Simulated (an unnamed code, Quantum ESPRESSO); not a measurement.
# 2H-TaS2, 1 layer in an electric field, part 4 of 6

How does 2H-TaS2, 1 layer respond to a gate-like field without added charge?

Quantum ESPRESSO 7.5; plane-wave DFT, PBE, GBRV ultrasoft pseudopotentials; geometry and cross-check by the unnamed code with PAW datasets.

So far. Step 6 (Ground state: field 0.1 V/Å): The dipole goes from -0.0000 to 0.0273 e Å, 0.2727 e Å per V/Å. Step 7 (Potential by pp.x): The slope in the vacuum is 0.100 eV/Å for an applied 0.10 V/Å, as it should be.

## (8) Self-consistent run: field 0.2 V/Å

f2.in

```
&control
  prefix = 'f2'
  outdir = './out'
  pseudo_dir = './pseudo'
  calculation = 'scf'
  tprnfor = .true.
  tefield = .true.
  dipfield = .true.
/
&system
  ibrav = 0
  nat = 3
  ntyp = 2
  ecutwfc = 40
  ecutrho = 200
  occupations = 'smearing'
  smearing = 'fd'
  degauss = 0.004
  edir = 3
  emaxpos = 0.97
  eopreg = 0.04
  eamp = 0.00388938
/
&electrons
  conv_thr = 1e-09
  mixing_beta = 0.4
  electron_maxstep = 120
  mixing_mode = 'plain'
  startingpot = 'file'
/
ATOMIC_SPECIES
  S   32.0600  s_pbe_v1.4.uspp.F.UPF
  Ta  180.9479  ta_pbe_v1.uspp.F.UPF
CELL_PARAMETERS angstrom
  3.34080975271850 0.00000000000000 -0.00000000000000
  -1.67040487635925 2.89322611506503 0.00000000000000
  -0.00000000000000 0.00000000000000 20.48796024440000
ATOMIC_POSITIONS crystal
  S   0.333333333333 0.666666666667 0.423702288410
  Ta  -0.000000000000 -0.000000000000 0.499999997640
  S   0.333333333333 0.666666666667 0.576297713949
K_POINTS automatic
  12 12 1 0 0 0
```

On the command line:

```bash
cp -r out/f0.save out/f2.save
OMP_NUM_THREADS=1 mpirun -n 4 pw.x -nk 4 -in f2.in > f2.out
```

The log of the run:

```text
[banner, memory and clock lines left out]
Program PWSCF v.7.5 starts
[...]
number of electrons       =        25.00
     number of Kohn-Sham states=           17
     kinetic-energy cutoff     =      40.0000  Ry
     charge density cutoff     =     200.0000  Ry
[...]
number of k points=    74  Fermi-Dirac smearing, width (Ry)=  0.0040
[...]
Dense  grid:    63949 G-vectors     FFT dimensions: (  30,  30, 180)
[...]
The initial density is read from file :
[...]
negative rho (up, down):  9.548E-02 0.000E+00
[...]
Starting wfcs are   21 randomized atomic wfcs
[...]
negative rho (up, down):  9.547E-02 0.000E+00
[...]
estimated scf accuracy    <       0.03683790 Ry
[...]
negative rho (up, down):  9.547E-02 0.000E+00
[...]
estimated scf accuracy    <       0.42356863 Ry
[...]
negative rho (up, down):  9.546E-02 0.000E+00
[...]
estimated scf accuracy    <       0.00101080 Ry
[...]
negative rho (up, down):  9.547E-02 0.000E+00
[...]
estimated scf accuracy    <       0.00006495 Ry
[...]
negative rho (up, down):  9.547E-02 0.000E+00
[...]
estimated scf accuracy    <       0.00000692 Ry
[...]
negative rho (up, down):  9.548E-02 0.000E+00
[...]
estimated scf accuracy    <       0.00000022 Ry
[...]
negative rho (up, down):  9.548E-02 0.000E+00
[...]
estimated scf accuracy    <       0.00000013 Ry
[...]
negative rho (up, down):  9.548E-02 0.000E+00
[...]
estimated scf accuracy    <       0.00000003 Ry
[...]
negative rho (up, down):  9.548E-02 0.000E+00
[...]
estimated scf accuracy    <          2.3E-09 Ry
[...]
negative rho (up, down):  9.548E-02 0.000E+00
[...]
Computed dipole along edir(3) :
        Dipole                0.1028 Ry au,          0.2612 Debye
        Dipole field          0.0010 Ry au,
        E field amplitude [Ha a.u.]:  3.8894E-03
        Potential amp.        0.2173 Ry
        Total length         37.1680 bohr
[...]
the Fermi energy is    -1.3302 ev
!    total energy              =    -190.30997255 Ry
     estimated scf accuracy    <          1.7E-10 Ry
     smearing contrib. (-TS)   =      -0.00168227 Ry
     internal energy E=F+TS    =    -190.30829028 Ry
[...]
one-electron contribution =    -957.54051701 Ry
     hartree contribution      =     478.18172358 Ry
     xc contribution           =     -59.14204611 Ry
     ewald contribution        =     348.19324935 Ry
     electric field correction =      -0.00070008 Ry
     convergence has been achieved in  10 iterations
     negative rho (up, down):  9.548E-02 0.000E+00
[...]
Total force =     0.002410     Total SCF correction =     0.000053
[...]
```

Read from the output:

| Item | Value |
| --- | --- |
| free energy | -2589.2991 eV |
| energy at zero smearing | -2589.2876 eV |
| Fermi energy | -1.330 eV |
| dipole along the normal | 0.05438 e·Å |

The dipole goes from -0.0000 to 0.0544 e Å, 0.2720 e Å per V/Å.

## (9) Potential by pp.x

f2.pot.in

```
&inputpp
  prefix = 'f2'
  outdir = './out'
  filplot = 'f2.pot.dat'
  plot_num = 11
/
```

On the command line:

```bash
OMP_NUM_THREADS=1 mpirun -n 4 pp.x -in f2.pot.in > f2.pot.out
```

Numbers from this step:

* slope of the potential above: 0.2000 eV/Å
* upper vacuum line continued to the top atoms, over the Fermi level: 5.729 eV
* slope of the potential below: 0.2000 eV/Å
* lower vacuum line continued to the bottom atoms, over the Fermi level: 6.122 eV

The slope in the vacuum is 0.200 eV/Å for an applied 0.20 V/Å, as it should be.

## (10) Band structure: field 0.2 V/Å

f2.bands.in

```
&control
  prefix = 'f2.bands'
  outdir = './out'
  pseudo_dir = './pseudo'
  calculation = 'bands'
  tefield = .true.
  dipfield = .true.
/
&system
  ibrav = 0
  nat = 3
  ntyp = 2
  ecutwfc = 40
  ecutrho = 200
  occupations = 'smearing'
  smearing = 'fd'
  degauss = 0.004
  edir = 3
  emaxpos = 0.97
  eopreg = 0.04
  eamp = 0.00388938
  nbnd = 18
/
&electrons
  conv_thr = 1e-07
  mixing_beta = 0.4
  electron_maxstep = 120
  mixing_mode = 'local-TF'
/
ATOMIC_SPECIES
  S   32.0600  s_pbe_v1.4.uspp.F.UPF
  Ta  180.9479  ta_pbe_v1.uspp.F.UPF
CELL_PARAMETERS angstrom
  3.34080975271850 0.00000000000000 -0.00000000000000
  -1.67040487635925 2.89322611506503 0.00000000000000
  -0.00000000000000 0.00000000000000 20.48796024440000
ATOMIC_POSITIONS crystal
  S   0.333333333333 0.666666666667 0.423702288410
  Ta  -0.000000000000 -0.000000000000 0.499999997640
  S   0.333333333333 0.666666666667 0.576297713949
K_POINTS crystal_b
4
  0.0000000000 0.0000000000 0.0000000000 14
  0.5000000000 0.0000000000 0.0000000000 14
  0.3333333333 0.3333333333 0.0000000000 14
  0.0000000000 0.0000000000 0.0000000000 1
```

On the command line:

```bash
cp -r out/f2.save out/f2.bands.save
cp out/f2.xml out/f2.bands.xml
OMP_NUM_THREADS=1 mpirun -n 4 pw.x -nk 4 -in f2.bands.in > f2.bands.out
```

The log of the run:

```text
[banner, memory and clock lines left out]
Program PWSCF v.7.5 starts
[citation notice left out]

[...]
bravais-lattice index     =            0
     lattice parameter (alat)  =       6.3132  a.u.
     unit-cell volume          =    1336.3784 (a.u.)^3
     number of atoms/cell      =            3
     number of atomic types    =            2
     number of electrons       =        25.00
     number of Kohn-Sham states=           18
     kinetic-energy cutoff     =      40.0000  Ry
     charge density cutoff     =     200.0000  Ry
     Exchange-correlation= SLA  PW   PBE  PBE
                           (   1   4   3   4   0   0   0)

[...]
PseudoPot. # 1 for S  read from file:
     ./pseudo/s_pbe_v1.4.uspp.F.UPF
     Pseudo is Ultrasoft + core correction, Zval =  6.0
     Generated by new atomic code, or converted to UPF format
     Using radial grid of  907 points,  6 beta functions with:
                l(1) =   0
                l(2) =   0
                l(3) =   1
                l(4) =   1
                l(5) =   2
                l(6) =   2
     Q(r) pseudized with  8 coefficients,  rinner =    1.300   1.300   1.300
                                                       1.300   1.300

     PseudoPot. # 2 for Ta read from file:
     ./pseudo/ta_pbe_v1.uspp.F.UPF
     Pseudo is Ultrasoft + core correction, Zval = 13.0
     Generated by new atomic code, or converted to UPF format
     Using radial grid of  921 points,  7 beta functions with:
                l(1) =   0
                l(2) =   0
                l(3) =   1
                l(4) =   1
                l(5) =   2
                l(6) =   2
                l(7) =   3
     Q(r) pseudized with  6 coefficients,  rinner =    1.300   1.300   1.300
                                                       1.300   1.300   1.300
                                                       1.300

     atomic species   valence    mass     pseudopotential
     S                 6.00    32.06000     S ( 1.00)
     Ta               13.00   180.94790     Ta( 1.00)

     No symmetry found

[...]
number of k points=    43  Fermi-Dirac smearing, width (Ry)=  0.0040
[...]
Dense  grid:    63949 G-vectors     FFT dimensions: (  30,  30, 180)

     Smooth grid:    45617 G-vectors     FFT dimensions: (  25,  25, 160)

     The potential is recalculated from file :
     ./out/f2.bands.save/charge-density

     negative rho (up, down):  9.548E-02 0.000E+00

     Adding external electric field

     Computed dipole along edir(3) :
        Dipole                0.1028 Ry au,          0.2612 Debye
        Dipole field          0.0010 Ry au,

        E field amplitude [Ha a.u.]:  3.8894E-03
        Potential amp.        0.2173 Ry
        Total length         37.1680 bohr

     Starting wfcs are   21 randomized atomic wfcs

     Band Structure Calculation
     Davidson diagonalization with overlap

     ethr =  4.00E-10,  avg # of iterations = 38.5

     End of band structure calculation

          k = 0.0000 0.0000 0.0000 (  5705 PWs)   bands (ev):

   -69.4236 -35.8968 -35.7851 -35.7851 -15.3341 -13.7852  -6.8753  -3.7720
    -3.7720  -2.8629  -2.6532  -2.6532  -0.3022   1.8947   1.8947   1.9922
     1.9922   3.1541

          k = 0.0357 0.0206 0.0000 (  5725 PWs)   bands (ev):

   -69.4235 -35.8962 -35.7890 -35.7860 -15.3163 -13.7799  -6.8533  -3.8302
    -3.7560  -2.9861  -2.6834  -2.5664  -0.3197   1.8796   1.9341   1.9553
     1.9803   3.2227

[...]
```

Band numbers count within the set of bands kept for display. Electronic bands along the path, in eV, zero at the Fermi level; # counts the bands kept:

```tsv
point	#3	#4	#5	#6	#7	#8	#9	#10
Γ	-2.44	-1.53	-1.32	-1.32	1.03	3.22	3.22	3.32
halfway	-3.20	-2.26	-1.81	-1.25	0.03	3.09	3.09	3.60
M	-3.79	-2.91	-1.54	-1.28	-0.27	3.58	3.94	4.41
halfway	-3.72	-2.87	-2.49	-1.58	0.18	3.11	4.22	4.57
K	-3.88	-3.47	-2.72	-1.76	0.67	2.33	4.24	4.69
halfway	-3.37	-2.79	-2.02	-1.06	-0.05	2.78	3.46	3.54
Γ	-2.44	-1.53	-1.32	-1.32	1.03	3.22	3.22	3.32
```

Upper empty bands that drop with the field can be states of the vacuum, held by the sawtooth; they depend on the cell's width.

## (11) Ground state: field 0.3 V/Å

f3.in is the input of step 8 with these lines changed:

```diff
@@ -1,3 +1,3 @@
 &control
-  prefix = 'f2'
+  prefix = 'f3'
   outdir = './out'
@@ -21,3 +21,3 @@
   eopreg = 0.04
-  eamp = 0.00388938
+  eamp = 0.00583407
 /
```

On the command line:

```bash
cp -r out/f0.save out/f3.save
OMP_NUM_THREADS=1 mpirun -n 4 pw.x -nk 4 -in f3.in > f3.out
```

The log of the run:

```text
[banner, memory and clock lines left out]
Program PWSCF v.7.5 starts
[...]
number of electrons       =        25.00
     number of Kohn-Sham states=           17
     kinetic-energy cutoff     =      40.0000  Ry
     charge density cutoff     =     200.0000  Ry
[...]
number of k points=    74  Fermi-Dirac smearing, width (Ry)=  0.0040
[...]
Dense  grid:    63949 G-vectors     FFT dimensions: (  30,  30, 180)
[...]
The initial density is read from file :
[...]
negative rho (up, down):  9.548E-02 0.000E+00
[...]
Starting wfcs are   21 randomized atomic wfcs
[...]
negative rho (up, down):  9.547E-02 0.000E+00
[...]
estimated scf accuracy    <       0.08319291 Ry
[...]
negative rho (up, down):  9.545E-02 0.000E+00
[...]
estimated scf accuracy    <       0.98147450 Ry
[...]
negative rho (up, down):  9.545E-02 0.000E+00
[...]
estimated scf accuracy    <       0.00436607 Ry
[...]
negative rho (up, down):  9.545E-02 0.000E+00
[...]
estimated scf accuracy    <       0.00040782 Ry
[...]
negative rho (up, down):  9.547E-02 0.000E+00
[...]
estimated scf accuracy    <       0.00002977 Ry
[...]
negative rho (up, down):  9.547E-02 0.000E+00
[...]
estimated scf accuracy    <       0.00000175 Ry
[...]
negative rho (up, down):  9.548E-02 0.000E+00
[...]
estimated scf accuracy    <       0.00000026 Ry
[...]
negative rho (up, down):  9.548E-02 0.000E+00
[...]
estimated scf accuracy    <       0.00000011 Ry
[...]
negative rho (up, down):  9.548E-02 0.000E+00
[...]
estimated scf accuracy    <       0.00000002 Ry
[...]
negative rho (up, down):  9.548E-02 0.000E+00
[...]
Computed dipole along edir(3) :
        Dipole                0.1542 Ry au,          0.3920 Debye
        Dipole field          0.0015 Ry au,
        E field amplitude [Ha a.u.]:  5.8341E-03
        Potential amp.        0.3259 Ry
        Total length         37.1680 bohr
[...]
the Fermi energy is    -1.3165 ev
!    total energy              =    -190.31047236 Ry
     estimated scf accuracy    <          3.1E-10 Ry
     smearing contrib. (-TS)   =      -0.00168263 Ry
     internal energy E=F+TS    =    -190.30878973 Ry
[...]
one-electron contribution =    -957.53721934 Ry
     hartree contribution      =     478.17869204 Ry
     xc contribution           =     -59.14193607 Ry
     ewald contribution        =     348.19324935 Ry
     electric field correction =      -0.00157571 Ry
     convergence has been achieved in  10 iterations
     negative rho (up, down):  9.548E-02 0.000E+00
[...]
Total force =     0.003609     Total SCF correction =     0.000053
[...]
```

This step gave:

| Quantity | Value |
| --- | --- |
| free energy | -2589.3059 eV |
| energy at zero smearing | -2589.2944 eV |
| Fermi energy | -1.317 eV |
| dipole along the normal | 0.08161 e·Å |

The dipole goes from -0.0000 to 0.0816 e Å, 0.2721 e Å per V/Å.

## (12) Potential by pp.x

f3.pot.in

```
&inputpp
  prefix = 'f3'
  outdir = './out'
  filplot = 'f3.pot.dat'
  plot_num = 11
/
```

On the command line:

```bash
OMP_NUM_THREADS=1 mpirun -n 4 pp.x -in f3.pot.in > f3.pot.out
```

This step gave:

- slope of the potential above: 0.3000 eV/Å
- upper vacuum line continued to the top atoms, over the Fermi level: 5.633 eV
- slope of the potential below: 0.3000 eV/Å
- lower vacuum line continued to the bottom atoms, over the Fermi level: 6.222 eV

The slope in the vacuum is 0.300 eV/Å for an applied 0.30 V/Å, as it should be.

Each curve counts from the Fermi level of its own run.

The potential energy (potential at 0 V/Å) oscillates, so the rows of the table below give means over windows of 1 Å about each position, cut where the curve ends. Its maxima inside the range that stand out by 2 % of the span (Å: eV): 9.4: -5.38, 11.0: -5.38. Its minima: 8.8: -11.6, 10.2: -6.56, 11.7: -11.6.

The runs together. Table of potential energy by z; means over each step:

```tsv
z (Å)	potential at 0 V/Å (eV)	potential at 0.1 V/Å (eV)	potential at 0.2 V/Å (eV)	potential at 0.3 V/Å (eV)
0	5.92	5.26	4.60	3.94
1	5.92	5.25	4.59	3.92
2	5.92	5.35	4.79	4.22
3	5.92	5.45	4.99	4.52
4	5.92	5.55	5.19	4.82
5	5.92	5.65	5.38	5.12
6	5.91	5.74	5.57	5.40
7	5.59	5.51	5.43	5.36
8	-0.827	-0.846	-0.866	-0.885
9	-8.77	-8.78	-8.78	-8.79
10	-6.30	-6.30	-6.30	-6.30
11	-6.39	-6.39	-6.39	-6.38
12	-7.73	-7.72	-7.71	-7.71
13	4.33	4.37	4.41	4.46
14	5.86	5.98	6.11	6.23
15	5.92	6.14	6.36	6.59
16	5.92	6.24	6.57	6.89
17	5.92	6.34	6.77	7.19
18	5.92	6.44	6.97	7.49
19	5.92	6.54	7.17	7.79
20	5.92	6.37	6.81	7.25
```

## (13) Band structure: field 0.3 V/Å

f3.bands.in is the input of step 10 with these lines changed:

```diff
@@ -1,3 +1,3 @@
 &control
-  prefix = 'f2.bands'
+  prefix = 'f3.bands'
   outdir = './out'
@@ -20,3 +20,3 @@
   eopreg = 0.04
-  eamp = 0.00388938
+  eamp = 0.00583407
   nbnd = 18
```

On the command line:

```bash
cp -r out/f3.save out/f3.bands.save
cp out/f3.xml out/f3.bands.xml
OMP_NUM_THREADS=1 mpirun -n 4 pw.x -nk 4 -in f3.bands.in > f3.bands.out
```

The log of the run:

```text
[banner, memory and clock lines left out]
Program PWSCF v.7.5 starts
[citation notice left out]

[...]
bravais-lattice index     =            0
     lattice parameter (alat)  =       6.3132  a.u.
     unit-cell volume          =    1336.3784 (a.u.)^3
     number of atoms/cell      =            3
     number of atomic types    =            2
     number of electrons       =        25.00
     number of Kohn-Sham states=           18
     kinetic-energy cutoff     =      40.0000  Ry
     charge density cutoff     =     200.0000  Ry
     Exchange-correlation= SLA  PW   PBE  PBE
                           (   1   4   3   4   0   0   0)

[...]
PseudoPot. # 1 for S  read from file:
     ./pseudo/s_pbe_v1.4.uspp.F.UPF
     Pseudo is Ultrasoft + core correction, Zval =  6.0
     Generated by new atomic code, or converted to UPF format
     Using radial grid of  907 points,  6 beta functions with:
                l(1) =   0
                l(2) =   0
                l(3) =   1
                l(4) =   1
                l(5) =   2
                l(6) =   2
     Q(r) pseudized with  8 coefficients,  rinner =    1.300   1.300   1.300
                                                       1.300   1.300

     PseudoPot. # 2 for Ta read from file:
     ./pseudo/ta_pbe_v1.uspp.F.UPF
     Pseudo is Ultrasoft + core correction, Zval = 13.0
     Generated by new atomic code, or converted to UPF format
     Using radial grid of  921 points,  7 beta functions with:
                l(1) =   0
                l(2) =   0
                l(3) =   1
                l(4) =   1
                l(5) =   2
                l(6) =   2
                l(7) =   3
     Q(r) pseudized with  6 coefficients,  rinner =    1.300   1.300   1.300
                                                       1.300   1.300   1.300
                                                       1.300

     atomic species   valence    mass     pseudopotential
     S                 6.00    32.06000     S ( 1.00)
     Ta               13.00   180.94790     Ta( 1.00)

     No symmetry found

[...]
number of k points=    43  Fermi-Dirac smearing, width (Ry)=  0.0040
[...]
Dense  grid:    63949 G-vectors     FFT dimensions: (  30,  30, 180)

     Smooth grid:    45617 G-vectors     FFT dimensions: (  25,  25, 160)

     The potential is recalculated from file :
     ./out/f3.bands.save/charge-density

     negative rho (up, down):  9.548E-02 0.000E+00

     Adding external electric field

     Computed dipole along edir(3) :
        Dipole                0.1542 Ry au,          0.3920 Debye
        Dipole field          0.0015 Ry au,

        E field amplitude [Ha a.u.]:  5.8341E-03
        Potential amp.        0.3259 Ry
        Total length         37.1680 bohr

     Starting wfcs are   21 randomized atomic wfcs

     Band Structure Calculation
     Davidson diagonalization with overlap

     ethr =  4.00E-10,  avg # of iterations = 38.7

     End of band structure calculation

          k = 0.0000 0.0000 0.0000 (  5705 PWs)   bands (ev):

   -69.4100 -35.8832 -35.7715 -35.7715 -15.3207 -13.7715  -6.8619  -3.7585
    -3.7585  -2.8499  -2.6396  -2.6396  -0.2889   1.9077   1.9077   2.0064
     2.0064   2.8991

          k = 0.0357 0.0206 0.0000 (  5725 PWs)   bands (ev):

   -69.4098 -35.8826 -35.7754 -35.7724 -15.3029 -13.7662  -6.8400  -3.8167
    -3.7425  -2.9728  -2.6698  -2.5530  -0.3063   1.8919   1.9465   1.9694
     1.9951   2.9298

[...]
```

Band numbers count within the set of bands kept for display. Electronic bands along the path, in eV, zero at the Fermi level; # counts the bands kept:

```tsv
point	#3	#4	#5	#6	#7	#8	#9	#10
Γ	-2.44	-1.53	-1.32	-1.32	1.03	3.22	3.22	3.32
halfway	-3.20	-2.26	-1.81	-1.25	0.03	3.08	3.09	3.60
M	-3.79	-2.91	-1.54	-1.28	-0.27	3.58	3.94	4.41
halfway	-3.72	-2.87	-2.49	-1.58	0.18	3.11	4.21	4.57
K	-3.88	-3.47	-2.72	-1.76	0.67	2.33	4.24	4.69
halfway	-3.37	-2.79	-2.02	-1.06	-0.05	2.78	3.46	3.55
Γ	-2.44	-1.53	-1.32	-1.32	1.03	3.22	3.22	3.32
```

Upper empty bands that drop with the field can be states of the vacuum, held by the sawtooth; they depend on the cell's width.

(Continued in part 5 of 6.)

[Logs are printed without paths, hosts, clocks, repeated set-up lines and the standing remarks that a program may print on its own settings, such as how far it seeks lower states.]

[Hosts, paths, dates, database ids (printed as entryN), source tags and the programs' standing remarks are cut or masked in the printed files.]

[Maps of the electrostatic potential energy from the unnamed code leave out the sawtooth potential of an applied field or a dipole correction, so their vacuum need not be flat; planar profiles and work functions include it.]
